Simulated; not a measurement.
**The 1T-ZrSe2 bilayer (AA) under a gate**

How does the 1T-ZrSe2 bilayer (AA) take up charge from its gate?

Main program and level: unnamed code; plane-wave DFT, PBE-D3(BJ), built-in PAW.

### 1. The structure

The cell holds 6 atoms: 4 Se and 2 Zr. Its edges and angles: a = 3.800 Å, b = 3.800 Å, c = 51.027 Å, α = 90.0°, β = 90.0°, γ = 120.0°. Regions: layer 1: 1T-ZrSe2, 3 atoms (2 Se and 1 Zr); layer 2: 1T-ZrSe2, 3 atoms (2 Se and 1 Zr). Vacuum lies along c.

### 2. Relaxation

The starting cell is a guess, so the in-plane lattice and the atoms are relaxed first, with the slab cut off from its images along the normal.

input.yaml

```yaml
crystal:
  lattice:
    - [3.8, 0.0, 0.0]
    - [-1.9, 3.2908965344, 0.0]
    - [0.0, 0.0, 51.026692331]
  atoms:
    - { symbol: Se, position: [0.6666666667, 0.3333333333, 0.4017505165] }
    - { symbol: Zr, position: [0.0, 0.0, 0.4356871289] }
    - { symbol: Se, position: [0.3333333333, 0.6666666667, 0.4696237414] }
    - { symbol: Se, position: [0.6666666667, 0.3333333333, 0.5303762586] }
    - { symbol: Zr, position: [0.0, 0.0, 0.5643128711] }
    - { symbol: Se, position: [0.3333333333, 0.6666666667, 0.5982494835] }
  periodic: [true, true, false]
kpoints:
  mp_grid: { grid: [12, 12, 1] }
hamiltonian:
  xc: pbe
  dispersion: d3bj
scf:
  occupations: { method: fermi_dirac, width: 0.05 }
  convergence: { dr2_threshold: 1.0e-09 }
relax:
  f_tol: 0.004
  max_steps: 90
  cell: {}
output:
  write_potential: true
  write_density: true
  volumetric_format: npy
```

On the command line:

```console
> dft run input.yaml --threads 4 --pin off --max-ram 16384MiB --backend cpu --events-out ev --progress --plain --runs-dir out
```

Numbers of over 12 decimals in the logs are rounded to 6 here.

The log of the run:

```text
Warning: relax.cell: scf.convergence.dr2_threshold = 1e-9 eV is looser than the 1.4960041513e-10 eV advised for a relaxation that steers and ends on the stress (1e-10 eV for each atom of the cell: 6, times the square of relax.cell.stress_2d_tol = 0.05 N/m over 20.0 Å (the atoms' height at the walk's start and 5 Å past either face), 2.497e-2 GPa, over a crystal's default 0.05). What an SCF threshold leaves in a stress goes as its square root, and in the free energy as the threshold itself, and one threshold admits the most on a small cell: [figures from the program's tests cut] Set scf.convergence.dr2_threshold to 1.4960041513e-10 eV or tighter. [rest of the remark cut]
Engine: dft, aarch64-unknown-linux-gnu
Pseudopotentials: kind: paw
Pseudopotential: Se, paw, valence charge 16, recommended cutoff 420 eV (normal), Se.paw
Pseudopotential: Zr, paw, valence charge 12, recommended cutoff 420 eV (normal), Zr.paw
Functional definition: PBE
  parameter kappa = 0.804
  parameter beta = 0.066725
  exchange = pbe_x(kappa = kappa, mu = beta*pi^2/3)
  correlation = pbe_c(beta = beta)
Crystal: 6 atoms, lattice volume = 638.110 Å³
Basis set: ecut = 420 eV, 12483 PW (Γ), exchange–correlation on 54×54×720 points (8 copies of the dense FFT grid, shifted against one another)
Bands: 53, of which v1, the nominal top of the filled ones, is band 44 counted from 1 (43 counted from 0)
Symmetry: 12 space group operations
Space group: P-3m1 (ITA 164), of the structure as read, at distance tolerance 8.6e-5 Å
k-points: 19 of 144
Non-local potential: Se, projectors of the file, l = 0: 2, l = 1: 2, l = 2: 3, l = 3: 1
Non-local potential: Zr, projectors of the file, l = 0: 3, l = 1: 2, l = 2: 2, l = 3: 2
PAW form: soft (Blöchl's): semilocal exchange-correlation on the pseudo side does not see the compensation charge
PAW one-centre angular grid: Se, 590 points (default); XC on 64 Gauss nodes
PAW one-centre angular grid: Zr, 590 points (default); XC on 64 Gauss nodes
Initial density: superposition of atomic densities (neutral atoms: chi_scale 0, normalization atom), corrected by the library's trained network
Initial wavefunctions: pseudopotential atomic-orbital guess
Functional: x = pbe(κ = 0.804, μ = 0.219515), c = pbe(β = 0.066725)
SCF iter   1: F=—  HF=-30253.556606 eV  |F-HF|=—  |Δ(HF+E_count)|=         —  Δρ=6.35e-4  dr2=7.56e-3  ethr=1.77e-3  ⟨swp⟩=11.2  Hψ=4567  notcnv=0  defer=11
preconditioner: auto → LDOS  [metal: Δε(μ)=0.082 eV  Ē_g=7.190 eV  σ=0.050 eV  W_gap=0.36  n_scr=72 (ndim 8)  ℏωp=8.3 eV  f_vac=0.735  D(μ)=0.52/eV (n_scr^D=6)  β→1.0]
SCF iter   2: F=—  HF=-30253.563567 eV  |F-HF|=—  |Δ(HF+E_count)|=   6.96e-3  Δρ=9.54e-4  dr2=6.40e-2  ethr=8.59e-6  ⟨swp⟩=4.0  Hψ=2695  notcnv=0  defer=43
SCF iter   3: F=—  HF=-30253.556789 eV  |F-HF|=—  |Δ(HF+E_count)|=   6.78e-3  Δρ=2.56e-4  dr2=2.07e-3  ethr=8.59e-6  ⟨swp⟩=3.2  Hψ=1709  notcnv=0  defer=43
SCF iter   4: F=—  HF=-30253.556572 eV  |F-HF|=—  |Δ(HF+E_count)|=   2.17e-4  Δρ=6.50e-5  dr2=6.88e-5  ethr=2.35e-6  ⟨swp⟩=2.5  Hψ=1305  notcnv=0  defer=43
SCF iter   5: F=—  HF=-30253.556534 eV  |F-HF|=—  |Δ(HF+E_count)|=   3.80e-5  Δρ=3.79e-5  dr2=3.93e-5  ethr=7.82e-8  ⟨swp⟩=3.1  Hψ=1668  notcnv=0  defer=43
SCF iter   6: F=—  HF=-30253.556533 eV  |F-HF|=—  |Δ(HF+E_count)|=   1.03e-6  Δρ=1.13e-5  dr2=2.17e-6  ethr=4.47e-8  ⟨swp⟩=2.8  Hψ=1346  notcnv=0  defer=43
SCF iter   7: F=—  HF=-30253.556584 eV  |F-HF|=—  |Δ(HF+E_count)|=   5.17e-5  Δρ=3.63e-6  dr2=2.16e-7  ethr=2.47e-9  ⟨swp⟩=2.8  Hψ=1463  notcnv=0  defer=39
SCF iter   8: F=—  HF=-30253.556584 eV  |F-HF|=—  |Δ(HF+E_count)|=   5.57e-8  Δρ=7.07e-7  dr2=3.41e-9  ethr=2.46e-10  ⟨swp⟩=3.1  Hψ=1613  notcnv=0  defer=39
SCF iter   9: F=-30253.556584 eV  HF=-30253.556584 eV  |F-HF|=5.82e-9  |Δ(HF+E_count)|=   1.39e-8  Δρ=2.35e-7  dr2=2.63e-10  ethr=1.14e-12  ⟨swp⟩=11.5  Hψ=7110  notcnv=0
SCF 1 converged in 9 iterations: F = -30253.556584 eV  dr2 = 2.63e-10
  greatest PAW one-centre occupation: 1.000 electrons in one spin orbital (limit 2), on the Se atom at site 3 (counted from 0), in its partial waves of l = 2
relax step   1: F+E_penalty+E_count = -30253.55658443 eV  Δ(F+E_penalty+E_count) = +0.000e0 eV  max|allowed force component| = 1.419e0 eV/Å  Δτ_max = 0.0000 Å  P = -7.734 N/m  Ω = 638.110 Å³  fix = [c, alpha, beta]  reactions: c -0.000 N/m  (9 SCF iters, accepted)
Crystal: 6 atoms, lattice volume = 627.208 Å³
Basis set: ecut = 420 eV, 12291 PW (Γ), exchange–correlation on 54×54×720 points (8 copies of the dense FFT grid, shifted against one another)
Initial density: handed on by an earlier stage of this run
Initial wavefunctions: those handed on with the density
iter 1 solved again at ethr=6.19e-4 eV; its pass at ethr=3.10e-3 eV (dr2=5.45e-1 eV) is discarded
SCF iter   1: F=—  HF=-30254.078502 eV  |F-HF|=—  |Δ(HF+E_count)|=         —  Δρ=4.69e-3  dr2=5.43e-1  ethr=6.19e-4  ⟨swp⟩=2.2  Hψ=5758  notcnv=0
preconditioner: auto → LDOS  [insulator: Δε(μ)=0.333 eV  Ē_g=7.593 eV  σ=0.050 eV  W_gap=0.93  n_scr=72 (ndim 8)  ℏωp=8.4 eV  f_vac=0.742  D(μ)=0.08/eV (n_scr^D=2)  ε∞_Penn≈2.2  β→1.0]
SCF iter   2: F=—  HF=-30254.570068 eV  |F-HF|=—  |Δ(HF+E_count)|=   4.92e-1  Δρ=9.94e-3  dr2=3.07e0  ethr=6.17e-4  ⟨swp⟩=5.4  Hψ=2379  notcnv=0  defer=8  recentre
preconditioner: auto → Resta (q_TF=auto, 1.967 Å⁻¹)  ε∞=2.1  [insulator: Δε(μ)=0.862 eV  Ē_g=8.098 eV  σ=0.050 eV  W_gap=1.00  n_scr=72 (ndim 8)  ℏωp=8.4 eV  f_vac=0.742  D(μ)=0.00/eV (n_scr^D=0)  ε∞_Penn≈2.1  vacuum switching on, ρ_ref=4.8e-3 e/Å³  β→0.5]
SCF iter   3: F=—  HF=-30253.979327 eV  |F-HF|=—  |Δ(HF+E_count)|=   5.91e-1  Δρ=1.26e-3  dr2=8.00e-3  ethr=6.17e-4  ⟨swp⟩=3.9  Hψ=2028  notcnv=0  defer=52
SCF iter   4: F=—  HF=-30253.980374 eV  |F-HF|=—  |Δ(HF+E_count)|=   1.05e-3  Δρ=5.30e-4  dr2=4.43e-3  ethr=9.09e-6  ⟨swp⟩=3.4  Hψ=2138  notcnv=0  defer=55
SCF iter   5: F=—  HF=-30253.979732 eV  |F-HF|=—  |Δ(HF+E_count)|=   6.42e-4  Δρ=2.13e-4  dr2=9.51e-4  ethr=5.04e-6  ⟨swp⟩=2.8  Hψ=1317  notcnv=0  defer=55
SCF iter   6: F=—  HF=-30253.979652 eV  |F-HF|=—  |Δ(HF+E_count)|=   8.05e-5  Δρ=1.28e-4  dr2=3.80e-4  ethr=1.08e-6  ⟨swp⟩=3.0  Hψ=1453  notcnv=0  defer=55
SCF iter   7: F=—  HF=-30253.979628 eV  |F-HF|=—  |Δ(HF+E_count)|=   2.38e-5  Δρ=4.24e-5  dr2=3.80e-5  ethr=4.32e-7  ⟨swp⟩=2.4  Hψ=1293  notcnv=0  defer=55
SCF iter   8: F=—  HF=-30253.979584 eV  |F-HF|=—  |Δ(HF+E_count)|=   4.37e-5  Δρ=1.79e-5  dr2=6.90e-6  ethr=4.32e-8  ⟨swp⟩=2.7  Hψ=1648  notcnv=0  defer=55
SCF iter   9: F=—  HF=-30253.979634 eV  |F-HF|=—  |Δ(HF+E_count)|=   5.01e-5  Δρ=3.82e-6  dr2=1.53e-7  ethr=7.84e-9  ⟨swp⟩=2.9  Hψ=1510  notcnv=0  defer=55
[...]
SCF iter   6: F=—  HF=-30254.061588 eV  |F-HF|=—  |Δ(HF+E_count)|=   1.81e-6  Δρ=7.27e-5  dr2=1.31e-5  ethr=7.20e-7  ⟨swp⟩=2.9  Hψ=1496  notcnv=0  defer=48
SCF iter   7: F=—  HF=-30254.061593 eV  |F-HF|=—  |Δ(HF+E_count)|=   5.49e-6  Δρ=1.68e-5  dr2=2.03e-6  ethr=1.49e-8  ⟨swp⟩=3.3  Hψ=1791  notcnv=0  defer=48
SCF iter   8: F=—  HF=-30254.061643 eV  |F-HF|=—  |Δ(HF+E_count)|=   4.92e-5  Δρ=4.21e-6  dr2=8.91e-8  ethr=2.30e-9  ⟨swp⟩=2.9  Hψ=1684  notcnv=0  defer=48
SCF iter   9: F=—  HF=-30254.061643 eV  |F-HF|=—  |Δ(HF+E_count)|=   9.96e-8  Δρ=8.31e-7  dr2=7.03e-9  ethr=1.01e-10  ⟨swp⟩=3.5  Hψ=2228  notcnv=0  defer=48
SCF iter  10: F=-30254.061643 eV  HF=-30254.061643 eV  |F-HF|=3.99e-9  |Δ(HF+E_count)|=   3.68e-9  Δρ=2.87e-7  dr2=8.05e-10  ethr=1.14e-12  ⟨swp⟩=11.4  Hψ=7151  notcnv=0
SCF 3 converged in 10 iterations: F = -30254.061643 eV  dr2 = 8.05e-10
relax step   3: F+E_penalty+E_count = -30254.06164277 eV  Δ(F+E_penalty+E_count) = -8.201e-2 eV  max|allowed force component| = 6.074e-2 eV/Å  Δτ_max = 0.1917 Å  P = -0.597 N/m  Ω = 622.194 Å³  energy of the carried Pulay correction = +3.255e-4 eV  fix = [c, alpha, beta]  reactions: c -0.000 N/m  (10 SCF iters, accepted)
[...]
relax step   4: F+E_penalty+E_count = -30254.06122903 eV  Δ(F+E_penalty+E_count) = +4.137e-4 eV  max|allowed force component| = 1.435e-1 eV/Å  Δτ_max = 0.1938 Å  P = +0.079 N/m  Ω = 618.420 Å³  energy of the carried Pulay correction = +4.039e-4 eV  fix = [c, alpha, beta]  (10 SCF iters, rejected (line search))
[...]
relax step   5: F+E_penalty+E_count = -30254.07307451 eV  Δ(F+E_penalty+E_count) = -1.143e-2 eV  max|allowed force component| = 2.419e-2 eV/Å  Δτ_max = 0.0799 Å  P = -0.012 N/m  Ω = 619.937 Å³  energy of the carried Pulay correction = +3.723e-4 eV  fix = [c, alpha, beta]  reactions: c -0.000 N/m  (10 SCF iters, accepted)
[...]
relax step   6: F+E_penalty+E_count = -30254.07417306 eV  Δ(F+E_penalty+E_count) = -1.099e-3 eV  max|allowed force component| = 2.507e-3 eV/Å  Δτ_max = 0.0254 Å  P = -0.010 N/m  Ω = 619.767 Å³  energy of the carried Pulay correction = +3.759e-4 eV  fix = [c, alpha, beta]  reactions: c -0.000 N/m  (9 SCF iters, accepted)
[...]
relax step   7: F+E_penalty+E_count = -30254.07420623 eV  Δ(F+E_penalty+E_count) = -3.317e-5 eV  max|allowed force component| = 4.719e-4 eV/Å  Δτ_max = 0.0058 Å  P = +0.000 N/m  Ω = 619.744 Å³  energy of the carried Pulay correction = +3.763e-4 eV  fix = [c, alpha, beta]  reactions: c +0.000 N/m  (8 SCF iters, accepted)
Initial wavefunctions: pseudopotential atomic-orbital guess (no wavefunctions were taken with the density)
iter 1 solved again at ethr=1.08e-6 eV; its pass at ethr=3.10e-3 eV (dr2=9.54e-4 eV) is discarded
SCF iter   1: F=—  HF=-30254.073737 eV  |F-HF|=—  |Δ(HF+E_count)|=         —  Δρ=1.23e-5  dr2=1.40e-7  ethr=1.08e-6  ⟨swp⟩=5.5  Hψ=8189  notcnv=0
eigensolver tolerance schedule: the retry pair's looser diagonalisation over-reported the residual by 6810.16 of it (diagonalisation noise at an unbounded share of the residual, at the tolerance the schedule requests for it); recorded, not acted on — ethr = c·dr2/N_el stays at c = 1.0e-1
preconditioner: auto → LDOS  [insulator: Δε(μ)=0.267 eV  Ē_g=7.695 eV  σ=0.050 eV  W_gap=0.86  n_scr=62 (ndim 8)  ℏωp=8.4 eV  f_vac=0.749  D(μ)=0.12/eV (n_scr^D=2)  ε∞_Penn≈2.2  β→1.0]
SCF iter   2: F=—  HF=-30254.073778 eV  |F-HF|=—  |Δ(HF+E_count)|=   4.09e-5  Δρ=3.30e-6  dr2=1.44e-7  ethr=1.59e-10  ⟨swp⟩=5.0  Hψ=3323  notcnv=0
SCF iter   3: F=—  HF=-30254.073778 eV  |F-HF|=—  |Δ(HF+E_count)|=   8.40e-8  Δρ=2.27e-6  dr2=1.09e-7  ethr=1.59e-10  ⟨swp⟩=2.8  Hψ=1961  notcnv=0
SCF iter   4: F=—  HF=-30254.073778 eV  |F-HF|=—  |Δ(HF+E_count)|=   1.48e-8  Δρ=7.79e-7  dr2=6.35e-9  ethr=1.24e-10  ⟨swp⟩=2.8  Hψ=1510  notcnv=0
SCF iter   5: F=-30254.073778 eV  HF=-30254.073778 eV  |F-HF|=4.07e-10  |Δ(HF+E_count)|=  6.73e-10  Δρ=2.34e-7  dr2=3.85e-10  ethr=1.14e-12  ⟨swp⟩=14.6  Hψ=8148  notcnv=0
SCF 8 converged in 5 iterations: F = -30254.073778 eV  dr2 = 3.85e-10
relax step   8: F+E_penalty+E_count = -30254.07377793 eV  Δ(F+E_penalty+E_count) = +4.283e-4 eV  max|allowed force component| = 4.256e-4 eV/Å  Δτ_max = 0.0000 Å  P = +0.002 N/m  Ω = 619.744 Å³  fix = [c, alpha, beta]  reactions: c +0.000 N/m  stress off target by 2.01e-3 N/m on what of the cell is left free  SCF on the basis re-selected at this cell (its energy is not comparable with the rows above)  (5 SCF iters)
basis re-selected at this cell: Δ(F+E_penalty+E_count) = +4.283e-4 eV, ΔP = +0.002 N/m vs the last step (what re-selecting the basis moved, of the pressure what is left beyond the Pulay correction that the steps carried, after the strain that the cell walked since its last selection, with what the two solves' SCF thresholds leave and, on support functions, any second-order correction that the steps lacked; it is no m [...]
SCF converged after 5 iterations
Free energy (F): -30254.073778 eV
Harris-Foulkes:  -30254.073778 eV  (|F-HF|=4.07e-10)
Internal energy: -30254.072437 eV  (E = F + TS)
E sigma→0 (E₀):  -30254.073107 eV
Entropy (-TS):   -0.001341 eV (-0.223 meV/atom)
Fermi energy:    -5.380976 eV
--- Per-component energies (eV) ---
  E_band       = -3047.857779
  E_kinetic    = 1141.395398
  E_local      = -524438.323777  (includes V_loc(G=0)·N_el)
  E_nonlocal   = -2228.064453
  E_hartree    = 261267.783470
  E_xc         = -742.720051
  E_vxc        = -777.745900  (∫ρ·V_xc dr)
  E_paw        = -13550.580848  (= ΣΔE_a)
  E_vpaw       = 719.321208  (= ΣTr[D̂ρ^β])
  E_aug_tail   = -0.002320  (compensation charges beyond the density's cutoff)
  E_ewald      = 248298.454073
  E_disp       = -2.013929  (pairwise vdW)
  E_smearing   = -0.001341  (= −TS)
  E_closure    = -0.000000  (closes the sum)
  Σ components = -30254.073778   (vs F -30254.073778, Δ=0.00e0)
--- Forces (eV/Å), atoms counted from 1 ---
  atom   1  Se    -0.00000000    -0.00000000     0.00008051
  atom   2  Zr    -0.00000000     0.00000000    -0.00042559
  atom   3  Se     0.00000000     0.00000000    -0.00034719
  atom   4  Se     0.00000000    -0.00000000     0.00034719
  atom   5  Zr     0.00000000    -0.00000000     0.00042559
  atom   6  Se    -0.00000000     0.00000000    -0.00008051
  max |Σ_I F_I| component: 9.25e-18 eV/Å
--- 2D stress c σ (N/m, compression-positive) ---
        0.002006      -0.000000       0.000000
        0.000000       0.002006       0.000000
        0.000000       0.000000       0.000000
  P = ½ c Tr σ = 0.0020 N/m
--- Band table (eV; the first three rows and the last of 19) ---
  k-point 0: bands = [... 40 lower, -5.6181, -5.6181, -5.4892, -5.4892, -4.4296, -4.4296, -4.4102, -4.4102, ... 5 higher]
  k-point 1: bands = [... 40 lower, -6.0883, -5.9719, -5.8856, -5.7464, -4.3653, -4.3494, -4.1458, -4.1230, ... 5 higher]
  k-point 2: bands = [... 40 lower, -6.5831, -6.3064, -6.1540, -5.9888, -4.5079, -4.4867, -3.6767, -3.6538, ... 5 higher]
  k-point 18: bands = [... 40 lower, -7.8203, -7.6480, -7.6480, -7.4182, -3.6163, -3.5870, -3.2640, -3.2640, ... 5 higher]
  the weakly bound empty levels are not read free of the cell's end (no_gap_told)
--- Relaxed structure (7 steps of the walk, 6 accepted, 1 SCFs on fresh bases) ---
  F+E_penalty+E_count = -30254.07377793 eV   max|allowed force component| = 4.256e-4 eV/Å   (the final SCF, on the basis selected at the relaxed cell)
  cell:  # Å, volume = 619.7444 Å³
    - [3.744918, 0.0, 0]
    - [-1.872459, 3.243194, 0]
    - [0, 0, 51.026692331]
  atoms:
    - { symbol: Se, position: [0.666667, 0.333333, 0.409369] }
    - { symbol: Zr, position: [8.625748693167782e-18, 0, 0.440698] }
    - { symbol: Se, position: [0.333333, 0.666667, 0.471950] }
    - { symbol: Se, position: [0.666667, 0.333333, 0.528050] }
    - { symbol: Zr, position: [-8.62574869316778e-18, 0, 0.559302] }
    - { symbol: Se, position: [0.333333, 0.666667, 0.590631] }
```

The job ended after 84 s (4 threads of Arm Neoverse V1, shared host; peak memory 1.5 GiB; 5.5 min of CPU time).

Step by step:

```
step  energy less that of the first step (eV)  largest force component (eV/Å)  volume (Å³)
   1                                   0.0000                          1.4188       638.11
   2                                  -0.4230                          0.5194       627.21
   3                                  -0.5051                          0.0607       622.19
   4                                  -0.5046                          0.1435       618.42
   5                                  -0.5165                          0.0242       619.94
   6                                  -0.5176                          0.0025       619.77
   7                                  -0.5176                          0.0005       619.74
  8*                                  -0.5172                          0.0004       619.74
```

Relaxation steps marked * repeat the geometry before them on a plane-wave basis chosen anew for their cell, so energy and pressure can jump there. Relaxation step 4 was tried and not accepted.

Forces are held to the 12 operations that the run works with; a distortion that breaks them can't arise in this run.

```
cell as run  before  after  change
      a (Å)   3.800  3.745  -1.4 %
      b (Å)   3.800  3.745  -1.4 %
```

The atoms that moved most (Å, along periodic axes as changes of fractional coordinates times the final cell, across vacuum about the mean position):

```
atom     dx     dy      dz  length
 Se6  0.000  0.000  -0.389   0.389
 Se1  0.000  0.000   0.389   0.389
 Zr5  0.000  0.000  -0.256   0.256
 Zr2  0.000  0.000   0.256   0.256
 Se3  0.000  0.000   0.119   0.119
 Se4  0.000  0.000  -0.119   0.119
```

Final coordinates:

```xyz
6
Lattice="3.7449 0.0000 0.0000 -1.8725 3.2432 0.0000 0.0000 0.0000 51.0267" Properties=species:S:1:pos:R:3
Se    1.8725    1.0811   20.8887
Zr    0.0000    0.0000   22.4874
Se    0.0000    2.1621   24.0821
Se    1.8725    1.0811   26.9446
Zr    0.0000    0.0000   28.5393
Se    0.0000    2.1621   30.1379
```

Numbers from this step:

| Item | Value |
| --- | --- |
| energy at zero smearing | -30254.0731 eV |

The lattice constant a goes from 3.800 to 3.745 Å.

(Continued in part 2 of 3.)

[Logs are printed without paths, hosts, clocks, repeated set-up lines and the standing remarks that a program may print on its own settings, such as how far it seeks lower states.]

[Hosts, paths, dates, database ids (printed as entryN), source tags and the programs' standing remarks are cut or masked in the printed files.]

[Maps of the electrostatic potential energy from the program leave out the sawtooth potential of an applied field or a dipole correction, so their vacuum need not be flat; planar profiles and work functions include it.]
